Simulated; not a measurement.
# Interface layers in Mg/MoSe2/Mg, part 3 of 3

Aim: how does a layer inserted at one face change the conductance of Mg/MoSe2/Mg? Both electrodes are Mg hcp(0001); the barrier is MoSe2 2H layers (two layers in the relaxed core). In the first transport cell, after relaxation, the nearest pair of electrode and barrier is Mg–Se at 2.71 Å, along the normal, at the lower face and Mg–Se at 2.70 Å, along the normal, at the upper one. Added layers are forced onto the same net, whatever their own spacing. All share a net of side 3.3 Å, which strains the lower electrode by +3.5 % and the barrier by +0.0 %, against typed lattice constants near PBE's. The first steps treat the bulk electrodes alone.

PBE+D3(BJ) DFT, plane waves, PAW files (the session's first sound run).

So far, transmission at the Fermi level (a spin, zone mean): step 4 (T(E) of the junction, inserted clean, atomic planes in the barrier 6) 0.0696; step 5 (conductance, inserted clean, atomic planes in the barrier 6) 0.0627; step 7 (T(E) of the junction, inserted 2 monolayer of Hf at the left face, gap between …) 0.0150; step 8 (conductance on a fine mesh, inserted 2 monolayer of Hf at the left face, gap …) 0.0146.

### 10. T(E) of the junction, inserted 1 monolayer of W at the left face, gap between the electrodes 16.28 Å

This step: PBE DFT, plane waves, PAW files; ballistic transmission by layer matching between semi-infinite leads.

System of this step: Mg/1 monolayer of W/MoSe2/Mg. The cell holds 29 atoms: 22 Mg, 1 W, 4 Se and 2 Mo. Its edges and angles: a = 3.300 Å, b = 3.300 Å, c = 79.862 Å, α = 90.0°, β = 90.0°, γ = 120.0°. Regions: left electrode, 11 atoms (11 Mg); barrier, 7 atoms (1 W, 4 Se and 2 Mo); right electrode, 11 atoms (11 Mg). Vacuum lies along c.

Contents of input.yaml:

```yaml
crystal:
  lattice:
    - [3.3, 0.0, 0.0]
    - [-1.65, 2.8578838325, 0.0]
    - [0.0, 0.0, 79.8619007554]
  atoms:
    - { symbol: Mg, position: [0.0, 0.0, 0.0876513072] }
    - { symbol: Mg, position: [0.33333333, 0.66666667, 0.11869345] }
    - { symbol: Mg, position: [0.0, 0.0, 0.1497355928] }
    - { symbol: Mg, position: [0.33333333, 0.66666667, 0.1807777355] }
    - { symbol: Mg, position: [0.0, 0.0, 0.2118198783] }
    - { symbol: Mg, position: [0.33333333, 0.66666667, 0.242862021] }
    - { symbol: Mg, position: [0.0, 0.0, 0.2739041638] }
    - { symbol: Mg, position: [0.33333333, 0.66666667, 0.3049463065] }
[... 17 atom lines left out ...]
    - { symbol: Mg, position: [0.66666667, 0.33333333, 0.8192222645] }
    - { symbol: Mg, position: [0.33333333, 0.66666667, 0.8502644072] }
    - { symbol: Mg, position: [0.66666667, 0.33333333, 0.88130655] }
    - { symbol: Mg, position: [0.33333333, 0.66666667, 0.9123486928] }
kpoints:
  mp_grid: { grid: [12, 12, 1] }
scf:
  occupations: { method: fermi_dirac, width: 0.1 }
  max_iter: 150
hamiltonian:
  xc: pbe
output:
  transmission:
    kmesh: [12, 12]
    e_range: [-2.5, 2.5]
    de: 0.1
    leads: [[4, 6], [23, 25]]
  dos: { projected: true, e_range: [-6, 5], de: 0.05 }
  write_potential: true
  write_density: true
  volumetric_format: npy
```

Launch:

```console
$ dft run input.yaml --threads 4 --pin off --max-ram 10240MiB --backend cpu --events-out ev --progress --plain --runs-dir out
```

Run time: 2.8 min. Hardware: 4 threads of Arm Neoverse V2, shared host; peak memory 4.8 GiB.

At the Fermi level the transmission is 0.0034, as a zone mean for one spin on this coarse mesh. In the worse lead the potential repeats within 46 meV, which the program flags as too much for a lead, so G carries that doubt.

### 11. Conductance, inserted 1 monolayer of W at the left face, gap between the electrodes 16.28 Å

input.yaml, as its differences from that of step 10:

```diff
@@ -44,9 +44,5 @@
   transmission:
-    kmesh: [12, 12]
-    e_range: [-2.5, 2.5]
-    de: 0.1
+    kmesh: [30, 30]
+    e_range: [-0.26, 0.27]
+    de: 0.0375
     leads: [[4, 6], [23, 25]]
-  dos: { projected: true, e_range: [-6, 5], de: 0.05 }
-  write_potential: true
-  write_density: true
-  volumetric_format: npy
```

Elapsed: 3.8 min, on 4 threads; peak memory 4 GiB; 14 min of CPU time.

One spin. Transmission, zone mean against energy, zero at the Fermi level:

| energy (eV) | transmission, zone mean |
| --- | --- |
| -0.260 | 0.0108 |
| -0.223 | 0.0245 |
| -0.185 | 0.0119 |
| -0.147 | 0.00484 |
| -0.110 | 0.00310 |
| -0.072 | 0.00272 |
| -0.035 | 0.00680 |
| 0.003 | 0.00267 |
| 0.040 | 0.00235 |
| 0.077 | 0.00171 |
| 0.115 | 0.00183 |
| 0.152 | 0.00267 |
| 0.190 | 0.00317 |
| 0.228 | 0.00262 |
| 0.265 | 0.00306 |

G = 3.0e12 S/m² (1/G = 0.336 Ω µm²), 0.059 times the clean junction. The largest error estimate is 93 %, from the leads' potential steps. In the worse lead the potential repeats within 46 meV, which the program flags as too much for a lead, so G carries that doubt.

### 12. The runs side by side

This step: Conductance with and without an inserted layer.

No new run: the results side by side.

Ladder, by row:

| level | run | G (S/m²) | resistance beyond half of each lead's own (Ω µm²) | core seconds |
| --- | --- | --- | --- | --- |
| clean | converged | 5.05e13 | 0.01844 | 754.1 |
| 2 monolayer of Hf at the left face | converged | 9.24e12 | 0.1069 | 952.1 |
| 1 monolayer of W at the left face | converged | 2.98e12 | 0.3342 | 831.5 |

### 13. A check of the settings

This step: PBE DFT, plane waves, PAW files; ballistic transmission by layer matching between semi-infinite leads; changed: output.transmission.e_range = [-0.1, 0.1], output.transmission.de = 0.05.

System of this step: Mg/MoSe2/Mg. The cell holds 28 atoms: 22 Mg, 4 Se and 2 Mo. Its edges and angles: a = 3.300 Å, b = 3.300 Å, c = 78.593 Å, α = 90.0°, β = 90.0°, γ = 120.0°. Regions: left electrode, 11 atoms (11 Mg); barrier, 6 atoms (4 Se and 2 Mo); right electrode, 11 atoms (11 Mg). Vacuum lies along c.

This run repeats an earlier one, its twin (the spectrum run, 6 atomic planes between the electrodes, clean), with two settings changed (output.transmission.e_range, output.transmission.de; files written aside). It is meant to test what the energy window and step decide. Where the input is shown as a difference, that is against the step before, not the twin.

Contents of input.yaml:

```yaml
crystal:
  lattice:
    - [3.3, 0.0, 0.0]
    - [-1.65, 2.8578838325, 0.0]
    - [0.0, 0.0, 78.5932204003]
  atoms:
    - { symbol: Mg, position: [0.0, 0.0, 0.0890662065] }
    - { symbol: Mg, position: [0.33333333, 0.66666667, 0.1206094428] }
    - { symbol: Mg, position: [0.0, 0.0, 0.1521526792] }
    - { symbol: Mg, position: [0.33333333, 0.66666667, 0.1836959155] }
    - { symbol: Mg, position: [0.0, 0.0, 0.2152391518] }
    - { symbol: Mg, position: [0.33333333, 0.66666667, 0.2467823881] }
    - { symbol: Mg, position: [0.0, 0.0, 0.2783256244] }
    - { symbol: Mg, position: [0.33333333, 0.66666667, 0.3098688607] }
[... 16 atom lines left out ...]
    - { symbol: Mg, position: [0.0, 0.0, 0.8163040845] }
    - { symbol: Mg, position: [0.66666667, 0.33333333, 0.8478473208] }
    - { symbol: Mg, position: [0.0, 0.0, 0.8793905572] }
    - { symbol: Mg, position: [0.66666667, 0.33333333, 0.9109337935] }
kpoints:
  mp_grid: { grid: [12, 12, 1] }
scf:
  occupations: { method: fermi_dirac, width: 0.1 }
  max_iter: 150
hamiltonian:
  xc: pbe
output:
  transmission:
    kmesh: [12, 12]
    e_range: [-0.1, 0.1]
    de: 0.05
    leads: [[4, 6], [22, 24]]
  dos: { projected: true, e_range: [-6, 5], de: 0.05 }
  write_potential: true
  write_density: true
  volumetric_format: npy
```

The job ended after 2.2 min (4 threads; peak memory 4.5 GiB).

Numbers from this step:

| Quantity | Value |
| --- | --- |
| free energy | -74114.9177 eV |
| Fermi energy | 5.470 eV |
| transmission at the Fermi level (a spin, zone mean) | 0.06964 |
| channels of the lower lead | 0.9236 |
| channels of the upper lead | 0.9236 |
| potential step in the lower lead | 42.7 meV |
| potential step in the upper lead | 7.2 meV |

One spin. Table of transmission, zone mean by energy, zero at the Fermi level:

| energy (eV) | transmission, zone mean |
| --- | --- |
| -0.1000 | 0.0314 |
| -0.0500 | 0.0468 |
| 0.0000 | 0.0696 |
| 0.0500 | 0.0983 |
| 0.1000 | 0.130 |

One spin. The open channels, zone mean, lower lead = upper lead by energy, zero at the Fermi level:

| energy (eV) | open channels, zone mean, lower lead = upper lead |
| --- | --- |
| -0.1000 | 0.799 |
| -0.0500 | 0.882 |
| 0.0000 | 0.924 |
| 0.0500 | 0.896 |
| 0.1000 | 0.896 |

Transmission over k1 and k2. At 0.0000 eV from the Fermi level; zeros and values more than six decades under the largest are shown at that floor.

log10 of the mean of each cell; the least values stand at a floor. Values, 12 rows by 12 columns:
```
-3.4 -3.4 -1.6 -0.6 -0.6 -1.6 -3.4 -3.4 -3.5 -6.1 -6.1 -3.5
-6.1 -1.6 -1.8 -0.8 -0.1 -0.8 -1.8 -1.6 -6.1 -6.1 -1.6 -6.1
-1.5 -0.6 -0.8 -6.1 -6.1 -6.1 -6.1 -0.8 -0.6 -1.5 -6.1 -6.1
-6.1 -0.6 -0.1 -6.1 -3.1 -2.5 -3.1 -6.1 -0.1 -0.6 -6.1 -3.5
-3.4 -1.6 -0.8 -6.1 -2.5 -3.6 -3.6 -2.5 -6.1 -0.8 -1.6 -3.4
-3.2 -3.4 -1.8 -6.1 -3.1 -3.6 -6.1 -3.6 -3.1 -6.1 -1.8 -3.4
-3.4 -3.4 -1.6 -0.8 -6.1 -2.5 -3.6 -3.6 -2.5 -6.1 -0.8 -1.6
-6.1 -3.5 -6.1 -0.6 -0.1 -6.1 -3.1 -2.5 -3.1 -6.1 -0.1 -0.6
-1.5 -6.1 -6.1 -1.5 -0.6 -0.8 -6.1 -6.1 -6.1 -6.1 -0.8 -0.6
-6.1 -6.1 -1.6 -6.1 -6.1 -1.6 -1.8 -0.8 -0.1 -0.8 -1.8 -1.6
-3.4 -3.5 -6.1 -6.1 -3.5 -3.4 -3.4 -1.6 -0.6 -0.6 -1.6 -3.4
-3.2 -3.4 -6.1 -1.5 -6.1 -3.4 -3.2 -3.4 -6.1 -1.5 -6.1 -3.4
```
Columns: k1 (b1) from -0.5 to 0.417; rows upwards: k2 (b2) from -0.5 to 0.417.

Open channels of the lower lead over k1 and k2. At 0.0000 eV from the Fermi level.

Ten even steps from '_' (0.00) to '@' (3.00):
```
****--------******____**
__--------------____@@__
------________------____
__----__------__----__**
**----__--------__----**
****--__----------__--**
****----__--------__----
__**__----__------__----
--____------________----
____@@____--------------
****____******--------**
****__--__******__--__**
```
Columns: k1 (b1) from -0.5 to 0.417; rows upwards: k2 (b2) from -0.5 to 0.417.

Projected DOS an atom over height of the atomic layer and energy from the Fermi level. Layers: Mg Mg Mg Mg Mg Mg Mg Mg Mg Mg Mg Se Mo Se Se Mo Se Mg Mg Mg Mg Mg Mg Mg Mg Mg Mg Mg; projections on atoms miss part of the total, and the computed bands can run out at the top of the range; a column is the mean of 2 neighbouring layers, the last of those left over.

Values in states/eV, 22 rows by 14 columns, each cell a mean:
```
0.00 0.01 0.00 0.00 0.01 0.01 0.03 0.03 0.01 0.00 0.00 0.00 0.01 0.00
0.01 0.01 0.01 0.01 0.01 0.01 0.02 0.02 0.01 0.01 0.01 0.01 0.01 0.01
0.01 0.03 0.03 0.03 0.02 0.03 0.05 0.05 0.03 0.02 0.02 0.02 0.02 0.01
0.02 0.04 0.04 0.04 0.04 0.07 0.15 0.14 0.07 0.04 0.04 0.04 0.03 0.02
0.05 0.05 0.05 0.05 0.07 0.17 0.46 0.48 0.18 0.07 0.05 0.06 0.06 0.05
0.09 0.09 0.07 0.10 0.09 0.27 0.85 0.85 0.28 0.10 0.09 0.08 0.08 0.09
0.11 0.09 0.09 0.08 0.09 0.26 1.00 0.98 0.25 0.09 0.09 0.09 0.09 0.11
0.11 0.11 0.10 0.10 0.11 0.42 1.40 1.37 0.42 0.11 0.09 0.10 0.11 0.12
0.17 0.14 0.15 0.16 0.14 0.33 1.49 1.54 0.34 0.15 0.15 0.16 0.15 0.17
0.16 0.14 0.15 0.15 0.13 0.17 0.46 0.46 0.17 0.13 0.15 0.15 0.13 0.15
0.14 0.13 0.13 0.14 0.16 0.13 0.18 0.17 0.13 0.15 0.14 0.13 0.14 0.14
0.21 0.18 0.16 0.16 0.19 0.11 0.11 0.11 0.11 0.18 0.16 0.16 0.18 0.20
0.27 0.21 0.19 0.19 0.20 0.18 0.33 0.33 0.18 0.20 0.20 0.19 0.21 0.27
0.29 0.25 0.26 0.23 0.22 0.33 1.10 1.09 0.33 0.23 0.23 0.26 0.25 0.29
0.32 0.29 0.29 0.32 0.27 0.38 0.82 0.82 0.38 0.27 0.32 0.29 0.29 0.33
0.32 0.29 0.31 0.30 0.31 0.49 1.05 1.05 0.49 0.31 0.30 0.31 0.29 0.32
0.27 0.29 0.29 0.30 0.27 0.50 0.96 0.96 0.50 0.27 0.30 0.29 0.29 0.28
0.25 0.26 0.25 0.25 0.26 0.53 0.92 0.92 0.53 0.26 0.25 0.25 0.26 0.25
0.23 0.28 0.27 0.27 0.27 0.48 0.84 0.84 0.48 0.27 0.27 0.27 0.28 0.23
0.21 0.22 0.22 0.22 0.24 0.35 0.53 0.54 0.35 0.24 0.22 0.22 0.22 0.21
0.18 0.20 0.21 0.20 0.19 0.77 0.85 0.84 0.76 0.19 0.20 0.21 0.20 0.18
0.14 0.16 0.17 0.18 0.18 0.36 0.56 0.56 0.36 0.18 0.18 0.17 0.16 0.14
```
Columns: height of the atomic layer (Å) from 8.24 to 70.3 (not evenly spaced); rows upwards: energy from the Fermi level (eV) from -6 to 5.

The transmission at the Fermi level, both spins, is 0.139 against 0.139 in the twin: no change within 1 %.

### 14. Results

* conductance, clean: 5.0e13 S/m²
* conductance, 2 monolayer of Hf at the left face: 9.2e12 S/m²
* conductance, 1 monolayer of W at the left face: 3.0e12 S/m²

In words: With 2 monolayer of Hf at the left face the conductance is 0.18 times that of the clean junction. With 1 monolayer of W at the left face the conductance is 0.059 times that of the clean junction. The program's largest error estimate on these conductances is 93 %, from the leads' potential steps, in the run that gave 3.0e12 S/m², so that value may be off by a large factor, and what is derived from it shares the doubt. In 3 of these 3 runs a lead's potential steps by more than 25 meV, which the program flags as too much. No spin-orbit coupling, phonons, disorder or image charges enter; the interfaces are ordered, one cell wide and lattice-matched by strain. Semilocal gaps are too small, which can bring a band edge of the barrier nearer to the Fermi level than it is.

[Logs are printed without paths, hosts, clocks, repeated set-up lines and the standing remarks that a program may print on its own settings, such as how far it seeks lower states.]

[Hosts, paths, dates, database ids (printed as entryN), source tags and the programs' standing remarks are cut or masked in the printed files.]
